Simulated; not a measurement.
## AgF (model cell, started as zinc blende): phonon inputs changed

Which inputs matter for the phonons of AgF (model cell, started as zinc blende), and which break the run?

Program: an electronic-structure code. Level of theory: DFT PBEsol, scalar-relativistic, plane waves, PAW. Results are calculated unless marked as measured.

The structure was built from a prototype and need not be the compound's stable phase.

## (1) Set-up

The structure is cubic, space group F-43m (No. 216). The conventional cell has a = 5.322 Å, b = 5.322 Å, c = 5.322 Å, α = 90.00°, β = 90.00°, γ = 90.00°. Nearest to Ag lie 4 F at 2.30 Å. Nearest to F lie 4 Ag at 2.30 Å. Farther neighbours and most contacts between anions are not listed.

## (2) Linear response at the zone centre

The cell comes from relaxations at this level that are not shown. The zone centre comes first: it holds the modes that light can see, as far as symmetry allows. No field response is asked, since the mesh shows no gap.

Input file input.yaml:

```yaml
crystal:
  lattice:
    - [0.0, 2.66091203, 2.66091203]
    - [2.66091203, 0.0, 2.66091203]
    - [2.66091203, 2.66091203, 0.0]
  atoms:
    - { symbol: Ag, position: [0.0, 0.0, 0.0] }
    - { symbol: F, position: [0.25, 0.25, 0.25] }
kpoints:
  mp_grid: { grid: [12, 12, 12] }
hamiltonian:
  xc: pbesol
scf:
  occupations: { method: methfessel_paxton, width: 0.15 }
output:
  eigenvalues: true
phonons:
  method: dfpt
```

Command:

```sh
dft run input.yaml --threads 4 --pin off --max-ram 7168MiB --backend cpu --events-out ev --progress --plain --runs-dir out
```

Numbers of over 12 decimals in the logs are rounded to 6 here.

Output:

```text
zone centre: on kpoints.mp_grid the ground state, and the responses unless they are solved on pairs of k-points, stand on 163 of the mesh's 1728 k-points, reduced under 8 symmetry operations, with k and −k counted as one. Each operation leaves every solved displacement unchanged or reverses it
Engine: dft, aarch64-unknown-linux-gnu
Pseudopotentials: kind: paw
Pseudopotential: Ag, paw, valence charge 19, recommended cutoff 420 eV (normal), Ag.paw
Pseudopotential: F, paw, valence charge 7, recommended cutoff 420 eV (normal), F.paw
Functional definition: PBEsol
  exchange = pbesol_x
  correlation = pbesol_c
Crystal: 2 atoms, lattice volume = 37.681 Å³
Basis set: ecut = 420 eV, 725 PW (Γ), exchange–correlation on 54×54×54 points (8 copies of the dense FFT grid, shifted against one another)
Bands: 17, of which v1, the nominal top of the filled ones, is band 13 counted from 1 (12 counted from 0)
Symmetry: 24 space group operations
k-points: 163 of 1728 (irreducible under 8 space group operations, time reversal used)
Non-local potential: Ag, projectors of the file, l = 0: 3, l = 1: 2, l = 2: 2, l = 3: 1
Non-local potential: F, projectors of the file, l = 0: 2, l = 1: 2, l = 2: 1
PAW form: soft (Blöchl's): semilocal exchange-correlation on the pseudo side does not see the compensation charge
PAW frozen core: Ag, regenerated for the run's functional, and the local potential with it (the file was generated under x = pbe(κ = 0.804, μ = 0.219515), c = pbe(β = 0.066725))
PAW frozen core: F, regenerated for the run's functional, and the local potential with it (the file was generated under x = pbe(κ = 0.804, μ = 0.219515), c = pbe(β = 0.066725))
PAW one-centre angular grid: Ag, 590 points (default); XC on 64 Gauss nodes
PAW one-centre angular grid: F, 110 points (default); XC on 64 Gauss nodes
Initial density: superposition of atomic densities (neutral atoms: chi_scale 0, normalization atom), corrected by the library's trained network
Initial wavefunctions: pseudopotential atomic-orbital guess
Functional: x = pbesol(κ = 0.804, μ = 0.123457), c = pbesol(β = 0.046)
SCF iter   1: F=—  HF=-8321.337727 eV  |F-HF|=—  |Δ(HF+E_count)|=         —  Δρ=1.30e-2  dr2=4.47e-2  ethr=1.77e-3  ⟨swp⟩=4.8  Hψ=11653  notcnv=0
preconditioner: auto → none  [insulator: Δε(μ)=0.158 eV  Ē_g=12.772 eV  σ=0.150 eV  W_gap=0.69  n_scr=14 (ndim 8)  ℏωp=25.7 eV  f_vac=0.227  D(μ)=0.40/eV (n_scr^D=0)  ε∞_Penn≈5.0]
SCF iter   2: F=—  HF=-8321.333382 eV  |F-HF|=—  |Δ(HF+E_count)|=   4.34e-3  S|Δr|=    0.00e0  Δρ=9.75e-3  dr2=2.40e-2  ethr=1.72e-4  ⟨swp⟩=2.0  Hψ=6127  notcnv=0
SCF iter   3: F=—  HF=-8321.327167 eV  |F-HF|=—  |Δ(HF+E_count)|=   6.21e-3  S|Δr|=    0.00e0  Δρ=7.96e-4  dr2=1.10e-4  ethr=9.24e-5  ⟨swp⟩=2.0  Hψ=3967  notcnv=0
SCF iter   4: F=—  HF=-8321.327196 eV  |F-HF|=—  |Δ(HF+E_count)|=   2.86e-5  S|Δr|=    0.00e0  Δρ=4.15e-4  dr2=2.33e-5  ethr=4.22e-7  ⟨swp⟩=2.6  Hψ=3908  notcnv=0
SCF iter   5: F=—  HF=-8321.327221 eV  |F-HF|=—  |Δ(HF+E_count)|=   2.52e-5  S|Δr|=    0.00e0  Δρ=2.37e-5  dr2=1.28e-7  ethr=8.95e-8  ⟨swp⟩=2.3  Hψ=3988  notcnv=0
SCF iter   6: F=—  HF=-8321.327210 eV  |F-HF|=—  |Δ(HF+E_count)|=   1.14e-5  S|Δr|=    0.00e0  Δρ=4.45e-6  dr2=3.04e-9  ethr=4.93e-10  ⟨swp⟩=2.0  Hψ=4188  notcnv=0
SCF iter   7: F=—  HF=-8321.327210 eV  |F-HF|=—  |Δ(HF+E_count)|=   1.07e-8  S|Δr|=    0.00e0  Δρ=4.89e-7  dr2=6.02e-11  ethr=1.17e-11  ⟨swp⟩=2.0  Hψ=3993  notcnv=0
SCF iter   8: F=-8321.327210 eV  HF=-8321.327210 eV  |F-HF|=0.00e0  |Δ(HF+E_count)|=  1.31e-10  S|Δr|=    0.00e0  Δρ=4.22e-8  dr2=6.52e-13  ethr=1.00e-12  ⟨swp⟩=5.1  Hψ=11196  notcnv=0
SCF 1 converged in 8 iterations: F = -8321.327210 eV  dr2 = 6.52e-13
  greatest PAW one-centre occupation: 1.000 electrons in one spin orbital (limit 2), on the Ag atom at site 0 (counted from 0), in its partial waves of l = 0
DFPT response loops at Γ: preconditioner auto → none (partly filled bands, converged f_vac=0.225); β = 0.50; Broyden in place of MSR1
SCF converged after 8 iterations
Stability not checked: this state was not tested for a lower state beside it, because cold or Methfessel-Paxton smearing, or corrected tetrahedra, fill the levels in a way that the test cannot read (fill_not_monotonic; see scf.lower_state_search)
Free energy (F): -8321.327210 eV
Harris-Foulkes:  -8321.327210 eV  (|F-HF|=0.00e0)
Internal energy: -8321.331079 eV  (E = F + TS)
E sigma→0 (E₀):  -8321.328177 eV
Entropy (-TS):   0.003869 eV (1.935 meV/atom)
Fermi energy:    6.023504 eV
Step filling:    the computed levels leave a gap of 0.0000 eV = 0.0 smearing widths at the electron count; against every level under it full and every level over it empty, smearing changes F+E_penalty+E_count by +1.449 meV and its σ→0 estimate by +0.482 meV
--- Per-component energies (eV) ---
  E_band       = -415.961463
  E_kinetic    = 733.308268
  E_local      = -3690.812216  (includes V_loc(G=0)·N_el)
  E_nonlocal   = 161.471823
  E_hartree    = 1597.104002
  E_xc         = -258.962584
  E_vxc        = -331.241942  (∫ρ·V_xc dr)
  E_paw        = -4032.070295  (= ΣΔE_a)
  E_vpaw       = -482.897795  (= ΣTr[D̂ρ^β])
  E_aug_tail   = 0.002397  (compensation charges beyond the density's cutoff)
  E_ewald      = -2831.737655
  E_core_change = 0.365182  (= ΣΔE_core)
  E_smearing   = 0.003869  (= −TS)
  E_closure    = -0.000000  (closes the sum)
  Σ components = -8321.327210   (vs F -8321.327210, Δ=0.00e0)
--- Band table (eV; the first three rows and the last of 163) ---
  k-point 0: bands = [... 9 lower, 4.5823, 5.8763, 5.9882, 5.9882, 5.9882, 18.9969, 18.9969, 18.9969]
  k-point 1: bands = [... 9 lower, 4.5764, 5.7789, 5.9746, 5.9746, 6.2006, 18.2359, 19.0020, 19.0020]
  k-point 2: bands = [... 9 lower, 4.5674, 5.5597, 5.9311, 5.9311, 6.7424, 16.7246, 18.9925, 18.9925]
  k-point 162: bands = [... 9 lower, 4.5566, 4.8091, 4.8842, 5.5312, 12.5313, 12.8400, 14.8104, 14.9660]
--- Phonons (Γ-DFPT): 2 representative perturbations + reference, on 163 of 1728 k-points (Σ response iterations 7) ---
  k mesh reduced under 8 symmetry operations, with k and −k counted as one. Each operation leaves every solved displacement unchanged or reverses it
  ASR residual: 2.793e-5 → 0.000e0 eV/Å²; symmetrization residual: 4.903e-6 eV/Å²
  ASR residual per site (eV/Å²): 2.79e-5 3.87e-6
  Γ frequencies (cm⁻¹): 0.00 0.00 0.00 142.50 142.50 142.50
  non-analytic LO–TO correction: not included (Born effective charges unavailable; polar crystals: no LO–TO splitting at Γ)
```

Run time: 8.4 s. Hardware: 4 threads of Arm Neoverse V2, shared host; peak memory 0.54 GiB.

This step gave:

```yaml
volume_per_atom: 18.84 Å³
gap_on_the_k_mesh: 0 eV
sum_rule_residual_before_enforcement: 2.79e-5 eV/Å²
point_group: -43m
highest_optical_mode_at_the_zone_centre_no_lo_to_term: 142.5 cm⁻¹
lowest_optical_zone_centre_mode: 142.5 cm⁻¹
```

Patterns of degenerate modes are one choice out of their space. The modes at Γ (shares of kinetic energy by element, %):

```
mode  frequency (cm⁻¹)  symmetry  Ag %  F %
   1               0.0  acoustic    85   15
   2               0.0  acoustic    85   15
   3               0.0  acoustic    85   15
   4             142.5        T2    15   85
   5             142.5        T2    15   85
   6             142.5        T2    15   85
```

Displacements in mode 6 (142.5 cm⁻¹), the largest set to 1:
```
Ag1  0.00 -0.18 -0.03
F2   0.00  1.00  0.16
```

Before it was imposed, the acoustic sum rule was missed by 2.8e-5 eV/Å². Small misses are needed for a sound result but don't prove that mesh and cutoff are converged. The lowest optical mode is real, 142 cm⁻¹.

## (3) Response at finite wavevector

Stability and thermal properties need the whole zone. Linear response on a 4×4×4 q mesh gives force constants as far as a supercell of that size would.

Edit input.yaml of step 2 so:

```diff
@@ -18 +18,8 @@
   method: dfpt
+  qmesh: [4, 4, 4]
+  temperatures: { t_max: 1000, t_step: 50 }
+  qpath:
+    path:
+      - [[0.0, 0.0, 0.0], [-0.5, -0.5, 0.0], [-0.375, -0.375, 0.25]]
+      - [[-0.375, 0.0, 0.375], [0.0, 0.0, 0.0], [0.0, 0.0, 0.5], [-0.5, -0.25, 0.25], [-0.5, -0.5, 0.0]]
+    npoints: 10
```

Output:

```text
Warning: phonons: the dynamical matrix that this run interpolates holds no multipole term above the dipole-dipole one, and a site of this crystal is no centre of inversion, so its interpolated transverse optical and acoustic branches and sound speeds can stay off near Gamma, and the density of states and the thermodynamics with them. What a run solves at a wave vector of phonons.qpoints, Gamma apart, where the deck admits one, is free of this, and under fd what a larger phonons.supercell samples
[...]
Crystal: 2 atoms, lattice volume = 37.681 Å³
Basis set: ecut = 420 eV, 725 PW (Γ), exchange–correlation on 54×54×54 points (8 copies of the dense FFT grid, shifted against one another)
Bands: 17, of which v1, the nominal top of the filled ones, is band 13 counted from 1 (12 counted from 0)
Symmetry: 24 space group operations
k-points: 72 of 1728 (time reversal used)
[...]
SCF iter   1: F=—  HF=-8321.337735 eV  |F-HF|=—  |Δ(HF+E_count)|=         —  Δρ=1.30e-2  dr2=4.47e-2  ethr=1.77e-3  ⟨swp⟩=4.9  Hψ=5141  notcnv=0
[...]
SCF iter   8: F=-8321.327210 eV  HF=-8321.327210 eV  |F-HF|=0.00e0  |Δ(HF+E_count)|=  1.31e-10  S|Δr|=    0.00e0  Δρ=4.18e-8  dr2=6.43e-13  ethr=1.00e-12  ⟨swp⟩=5.1  Hψ=4952  notcnv=0
SCF 1 converged in 8 iterations: F = -8321.327210 eV  dr2 = 6.43e-13
[...]
iter 1 solved again at ethr=1.61e-8 eV; its pass at ethr=3.10e-3 eV (dr2=4.18e-6 eV) is discarded
SCF iter   1: F=—  HF=-8321.327218 eV  |F-HF|=—  |Δ(HF+E_count)|=         —  Δρ=3.57e-7  dr2=4.70e-11  ethr=1.61e-8  ⟨swp⟩=3.3  Hψ=8605  notcnv=0
eigensolver tolerance schedule: the retry pair's looser diagonalisation over-reported the residual by 88826.51 of it (diagonalisation noise at 0.85 of the residual, at the tolerance the schedule requests for it); recorded, not acted on — ethr = c·dr2/N_el stays at c = 1.0e-1
[...]
SCF iter   2: F=—  HF=-8321.327210 eV  |F-HF|=—  |Δ(HF+E_count)|=   8.15e-6  S|Δr|=    0.00e0  Δρ=6.34e-7  dr2=1.29e-10  ethr=1.00e-12  ⟨swp⟩=3.2  Hψ=2715  notcnv=0
[...]
SCF iter   4: F=-8321.327210 eV  HF=-8321.327210 eV  |F-HF|=1.82e-12  |Δ(HF+E_count)|=    0.00e0  S|Δr|=    0.00e0  Δρ=7.94e-8  dr2=2.26e-12  ethr=1.00e-12  ⟨swp⟩=3.0  Hψ=3004  notcnv=0
SCF 2 converged in 4 iterations: F = -8321.327210 eV  dr2 = 2.26e-12
k-points: 280 of 1728 (irreducible under 4 space group operations, time reversal used)
[...]
SCF iter   5: F=-8321.328658 eV  HF=-8321.328658 eV  |F-HF|=1.82e-12  |Δ(HF+E_count)|=   1.46e-9  Δρ=6.97e-7  dr2=5.42e-11  ethr=1.00e-12  ⟨swp⟩=4.0  Hψ=18746  notcnv=0
WARN: a fill by count may have filled part of one level: at k-index 0 the highest filled band, 5.987773 eV, and the lowest empty band, 5.987773 eV, stand 7.105e-15 eV apart, within the solve's uncertainty, 1.000e-5 eV. If they are one level, whatever splits it, however little, can move the result. A smearing (`scf.occupations.method` with a `width`) well over the split that the run's distortions make, where the deck  [...]
SCF 3 converged in 5 iterations: F = -8321.328658 eV  dr2 = 5.42e-11
NSCF: frozen V_eff on 280 k-points
[...]
phonons: the run's symmetry doesn't show that the Born effective charges vanish, and it interpolates frequencies without the dipole-dipole term. In a polar insulator or semiconductor they then lack LO-TO splitting, and the branches near Gamma, sound speeds, density of states, thermodynamics and thermal conductivity can be off. Where the input admits it, phonons.dielectric: true or phonons.non_analytic_term supplies t [...]
[...]
DFPT response loops at q = (0, 0, 0) (fractional): preconditioner auto → none (partly filled bands, converged f_vac=0.225); β = 0.50; Broyden in place of MSR1
[...]
SCF converged after 8 iterations
[...]
Free energy (F): -8321.327210 eV
[...]
Internal energy: -8321.331079 eV  (E = F + TS)
E sigma→0 (E₀):  -8321.328177 eV
Entropy (-TS):   0.003869 eV (1.935 meV/atom)
Fermi energy:    6.023504 eV
[...]
--- Band table (eV; the first three rows and the last of 72) ---
  k-point 0: bands = [... 9 lower, 4.5823, 5.8763, 5.9882, 5.9882, 5.9882, 18.9969, 18.9969, 18.9969]
  k-point 1: bands = [... 9 lower, 4.5764, 5.7789, 5.9746, 5.9746, 6.2006, 18.2359, 19.0020, 19.0020]
  k-point 2: bands = [... 9 lower, 4.5674, 5.5597, 5.9311, 5.9311, 6.7424, 16.7246, 18.9925, 18.9925]
  k-point 71: bands = [... 9 lower, 4.5566, 4.8091, 4.8842, 5.5312, 12.5313, 12.8400, 14.8104, 14.9660]
--- Phonons (Γ-DFPT): 2 representative perturbations + reference (Σ response iterations 7) ---
  ASR residual: 2.534e-5 → 0.000e0 eV/Å²; symmetrization residual: 3.179e-6 eV/Å²
  ASR residual per site (eV/Å²): 2.53e-5 1.08e-6
  Γ frequencies (cm⁻¹): 0.00 0.00 0.00 142.50 142.50 142.50
--- Phonons (arbitrary-q DFPT): 8 irreducible q on the 4×4×4 mesh ---
  q = [0.0000, 0.0000, 0.0000] (star 1, of the zone-centre solve; hermiticity 5.27e-6, symmetrization 7.59e-12): -0.00 0.00 0.00 142.50 142.50 142.50
  q = [0.0000, 0.0000, 0.2500] (star 8, 2 solved perturbations on 936 of 1728 k-point pairs; hermiticity 3.46e-6, symmetrization 3.34e-12): -25.05 -25.05 62.26 178.45 178.45 247.08
[...]
q = [0.0000, 0.2500, 0.2500] (star 6, 4 solved perturbations in 1608 linear systems a pass and spin channel, the states on 510 of 1728 k-point pairs; hermiticity 3.60e-6, symmetrization 1.52e-12): -35.03 -35.03 76.29 204.90 204.90 250.42
[...]
sum rule: each row above includes the acoustic sum rule's correction from the zone centre's row sums; it moved no ω² by more than (0.25 cm⁻¹)²
  mesh force constants: q→R imaginary residual 2.52e-18; ASR residual 2.534e-5 → 0.000e0 eV/Å²; symmetrization residual 1.332e-15 eV/Å²
  interpolated dispersion: 62 rows × 6 modes
  density of states and harmonic sums: on the 20×20×20 q-mesh, interpolated from the force constants of a 4×4×4 supercell (no non-analytic term)
  largest difference from the sums on the solved wave vectors: F 4.91e-3 eV, S 6.24e-6 and C_V 1.34e-6 eV/K
  zero-point energy: 0.049280 eV/cell   skipped modes (ω ≤ 0): 513, of them read as no rigid motion or as one in doubt: 510 (2.000e0 modes/cell left out, lowest -53.94 cm⁻¹)   left out of the sums: 3.33e-1 of the cell's modes: C_V's classical limit lies that fraction below 3 k_B per atom; for a crystal, a wire or a layer, F and S can be off by more, and a phonons.interpolated_qmesh denser along its periods is the remedy for the sampling
```

It took 4.2 min on 4 threads; peak memory 2.3 GiB; 16 min of CPU time.

This step gave:

```
sum-rule residual before enforcement                    : 2.53e-5 eV/Å²
lowest frequency on the path                            : -53.94 cm⁻¹
highest frequency on the path or at a solved wavevector : 287.1 cm⁻¹
lowest mode on the q mesh (acoustic modes at Γ apart)   : -53.94 cm⁻¹
```

Frequencies (cm⁻¹) solved at each irreducible wavevector; negative means imaginary. Frequencies by wavevector, by row:

```csv
q in reciprocal lattice units,star,mode 1,mode 2,mode 3,mode 4,mode 5,mode 6
0 0 0,1,0,0,0,142.5,142.5,142.5
0 0 0.25,8,-25.1,-25.1,62.3,178.4,178.4,247.1
0 0 -0.5,4,-30.3,-30.3,85.1,204.5,204.5,287.1
0 0.25 0.25,6,-35,-35,76.3,204.9,204.9,250.4
0 0.25 -0.5,24,-44.2,-36.5,100.7,222,230.9,285
0 0.25 -0.25,12,-43.2,-29.3,92.6,202.2,227.3,279
0 -0.5 -0.5,3,-40.2,-40.2,104.6,236.6,236.6,285.5
0.25 -0.5 -0.25,6,-53.9,-32.9,110,237.4,239,285.6
```

Symmetry leaves 8 wavevectors to solve. The lowest mode among them, the acoustic zeros apart, lies at q = (0.25, -0.5, -0.25) and is imaginary, 53.9i cm⁻¹, so the energy falls along it.

## (4) Test: Raman by displacements

The change under test: Raman by displacements. Against the base run the input also has a cap on SCF iterations.

input.yaml, the sections that differ from step 3:

```yaml
scf:
  occupations: { method: methfessel_paxton, width: 0.15 }
  max_iter: 90
phonons:
  method: fd
  supercell: [1, 1, 1]
  raman: true
# crystal, kpoints, hamiltonian, output: as in step 3
```

Output:

```text
Error: invalid value for `phonons.raman`: set with method: fd — Raman tensors are formed of the response to a field inside a basis, which finite displacements do not solve; remove raman or use method: dfpt
```

Run time: 0.01 s. Hardware: 4 threads; peak memory 0.18 GiB.

The input was rejected at the start.

The program's message: “Error: invalid value for `phonons.raman`: set with method: fd — Raman tensors are formed of the response to a field inside a basis, which finite displacements do not solve; remove raman or use method: …”

The fault put into the input: Raman tensors asked of finite displacements.

(Part 1 of 2 ends here.)

[Logs are printed without paths, hosts, clocks, repeated set-up lines and the standing remarks that a program may print on its own settings, such as how far it seeks lower states.]

[Hosts, paths, dates, database ids (printed as entryN), source tags and the programs' standing remarks are cut or masked in the printed files.]
